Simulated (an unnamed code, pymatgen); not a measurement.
# Simulating diffraction from Li2Cu

Aim: the powder lines of Li2Cu, from the structure by a short script. The structure is made up (other elements in a known structure type) and was relaxed with DFT (PBE) in that symmetry; it need not be stable.

Library: pymatgen 2026.9.24; kinematic powder X-ray diffraction, neutral independent atoms without anomalous dispersion, Lorentz-polarisation factor of an unpolarised beam without monochromator. For the neutron runs: kinematic powder neutron diffraction, constant wavelength, bound coherent scattering lengths of natural elements, Lorentz factor 1/(sin² θ cos θ), nuclear scattering alone.

## Run 1: X-rays of λ = 0.5 Å

File sample.cif:

```cif
data_sample
_cell_length_a 6.21998
_cell_length_b 6.21998
_cell_length_c 4.95105
_cell_angle_alpha 90.0000
_cell_angle_beta 90.0000
_cell_angle_gamma 90.0000
_space_group_name_H-M_alt 'I4/mcm'
_space_group_IT_number 140
loop_
_space_group_symop_operation_xyz
  'x,y,z'
  '-x,-y,-z'
  '-y,x,z'
  'y,-x,-z'
  '-x,-y,z'
  'x,y,-z'
  'y,-x,z'
  '-y,x,-z'
  'x,-y,-z+1/2'
  '-x,y,z+1/2'
  '-y,-x,-z+1/2'
  'y,x,z+1/2'
  '-x,y,-z+1/2'
  'x,-y,z+1/2'
  'y,x,-z+1/2'
  '-y,-x,z+1/2'
  'x+1/2,y+1/2,z+1/2'
  '-x+1/2,-y+1/2,-z+1/2'
  '-y+1/2,x+1/2,z+1/2'
  'y+1/2,-x+1/2,-z+1/2'
  '-x+1/2,-y+1/2,z+1/2'
  'x+1/2,y+1/2,-z+1/2'
  'y+1/2,-x+1/2,z+1/2'
  '-y+1/2,x+1/2,-z+1/2'
  'x+1/2,-y+1/2,-z'
  '-x+1/2,y+1/2,z'
  '-y+1/2,-x+1/2,-z'
  'y+1/2,x+1/2,z'
  '-x+1/2,y+1/2,-z'
  'x+1/2,-y+1/2,z'
  'y+1/2,x+1/2,-z'
  '-y+1/2,-x+1/2,z'
loop_
_atom_site_label
_atom_site_type_symbol
_atom_site_fract_x
_atom_site_fract_y
_atom_site_fract_z
_atom_site_occupancy
  Cu1 Cu 0.000000 0.000000 0.250000 1
  Li1 Li 0.16689 0.33311 0.000000 1
```

Contents of run.py:

```python
from pymatgen.analysis.diffraction.xrd import XRDCalculator
from pymatgen.io.cif import CifParser

s = CifParser("sample.cif", occupancy_tolerance=1.01).parse_structures(primitive=False)[0]
print(s.composition.formula, "|", len(s), "sites | density %.3f g/cm^3" % s.density)
calc = XRDCalculator(wavelength=0.5, debye_waller_factors={"Cu": 0.41, "Li": 0.72})
pat = calc.get_pattern(s, two_theta_range=(2, 30))
rows = sorted(zip(pat.y, pat.x, pat.d_hkls, pat.hkls), key=lambda r: -r[0])[:25]
print("the strongest lines\n     I   2theta       d  hkl")
for i, tt, d, hkls in rows:
    print("%6.1f %8.3f %7.4f  " % (i, tt, d) + " ".join("(" + " ".join(map(str, h["hkl"])) + ")x%d" % h["multiplicity"] for h in hkls))
```

```console
$ python run.py
```

```text
Li8 Cu4 | 12 sites | density 2.685 g/cm^3
the strongest lines
     I   2theta       d  hkl
 100.0    6.517  4.3982  (1 1 0)x4
  40.3    9.222  3.1100  (2 0 0)x4
  37.6   13.310  2.1573  (1 1 2)x8
  30.6   14.604  1.9669  (3 1 0)x8
  29.3   14.832  1.9368  (2 0 2)x8
  20.6   18.685  1.5400  (3 1 2)x16
  19.9   13.055  2.1991  (2 2 0)x4
  13.9   17.493  1.6441  (2 2 2)x8
   9.4   11.592  2.4755  (0 0 2)x2
   9.4   23.797  1.2126  (4 2 2)x16
   9.1   20.710  1.3908  (4 2 0)x8
   7.9   21.889  1.3168  (4 0 2)x8
   7.7   22.862  1.2614  (3 3 2)x8
   7.1   26.415  1.0942  (5 1 2)x16
   6.3   27.613  1.0476  (3 1 4)x16
   5.3   18.503  1.5550  (4 0 0)x4
   4.8   23.653  1.2198  (5 1 0)x8
   4.4   24.224  1.1915  (1 1 4)x8
   3.7   19.637  1.4661  (3 3 0)x4
   3.6   29.570  0.9796  (5 3 2)x16
   3.5   25.111  1.1500  (2 0 4)x8
   3.4   27.108  1.0667  (5 3 0)x8
   3.4   26.803  1.0786  (2 2 4)x8
   2.2   28.811  1.0049  (4 4 2)x8
   1.8   29.453  0.9835  (6 2 0)x8
```

It took 1.1 s on 4 threads of Arm Neoverse V2, on a shared host, peak memory 0.16 GiB.

25 lines are printed; the strongest is 110 at 6.52° (d = 4.398 Å).

## Run 2: neutrons of λ = 1.494 Å

Contents of POSCAR:

```
sample
1.0
    6.2199849500     0.0000000000     0.0000000000
    0.0000000000     6.2199849500     0.0000000000
    0.0000000000     0.0000000000     4.9510478900
Cu Li
4 8
Direct
0.00000000 0.00000000 0.25000000
0.00000000 0.00000000 0.75000000
0.50000000 0.50000000 0.75000000
0.50000000 0.50000000 0.25000000
0.16689000 0.33311000 0.00000000
0.83311000 0.33311000 0.50000000
0.83311000 0.66689000 0.00000000
0.16689000 0.66689000 0.50000000
0.66689000 0.83311000 0.50000000
0.33311000 0.83311000 0.00000000
0.33311000 0.16689000 0.50000000
0.66689000 0.16689000 0.00000000
```

run.py:

```python
from pymatgen.analysis.diffraction.neutron import NDCalculator
from pymatgen.core import Structure

s = Structure.from_file("POSCAR")
print(s.composition.formula, "|", len(s), "sites | density %.3f g/cm^3" % s.density)
calc = NDCalculator(wavelength=1.494)
pat = calc.get_pattern(s, two_theta_range=(10, 80))
print("2theta      d       I   hkl x multiplicity")
for tt, d, i, hkls in zip(pat.x, pat.d_hkls, pat.y, pat.hkls):
    if i >= 0.5:
        print("%7.3f %7.4f %7.2f  " % (tt, d, i) + " ".join("(" + " ".join(map(str, h["hkl"])) + ")x%d" % h["multiplicity"] for h in hkls))
```

```console
$ python run.py
```

```text
Li8 Cu4 | 12 sites | density 2.685 g/cm^3
2theta      d       I   hkl x multiplicity
 19.557  4.3982  100.00  (1 1 0)x4
 27.796  3.1100   62.68  (2 0 0)x4
 35.126  2.4755   28.94  (0 0 2)x2
 35.881  2.4251   13.61  (2 1 1)x16
 39.715  2.1991   15.94  (2 2 0)x4
 40.519  2.1573   30.89  (1 1 2)x8
 44.640  1.9669   19.25  (3 1 0)x8
 45.372  1.9368   18.62  (2 0 2)x8
 54.047  1.6441   31.01  (2 2 2)x8
 57.421  1.5550   17.24  (4 0 0)x4
 58.033  1.5400   68.05  (3 1 2)x16
 61.265  1.4661   22.49  (3 3 0)x4
 62.349  1.4431    5.41  (4 1 1)x16
 63.512  1.4193    5.22  (2 1 3)x16
 64.971  1.3908   14.28  (4 2 0)x8
 69.124  1.3168    9.74  (4 0 2)x8
 72.623  1.2614    4.12  (3 3 2)x8
 74.243  1.2378    1.00  (0 0 4)x2
 75.523  1.2198   19.24  (5 1 0)x8
 76.057  1.2126   38.04  (4 2 2)x16
 77.651  1.1915   18.57  (1 1 4)x8
```

It took 1.4 s on 4 threads of Arm Neoverse V2, with other jobs on the host, peak memory 0.16 GiB.

21 lines are printed; the strongest is 110 at 19.56° (d = 4.398 Å).

**Reading.** The cell of run 1 is tetragonal, I4/mcm. All indices obey h+k+l=2n, so the lattice is body-centred (I). Further conditions: 0kl: l=2n (conditions on zones mark glide planes, those on rows screw axes). Absences alone leave I4cm, I-4c2 and I4/mcm; intensities must choose among them. The lines of run 1 alone also index on a smaller cell.

[Logs are printed without paths, hosts, clocks, repeated set-up lines and the standing remarks that a program may print on its own settings, such as how far it seeks lower states.]

[A formula made up here can match a known compound.]
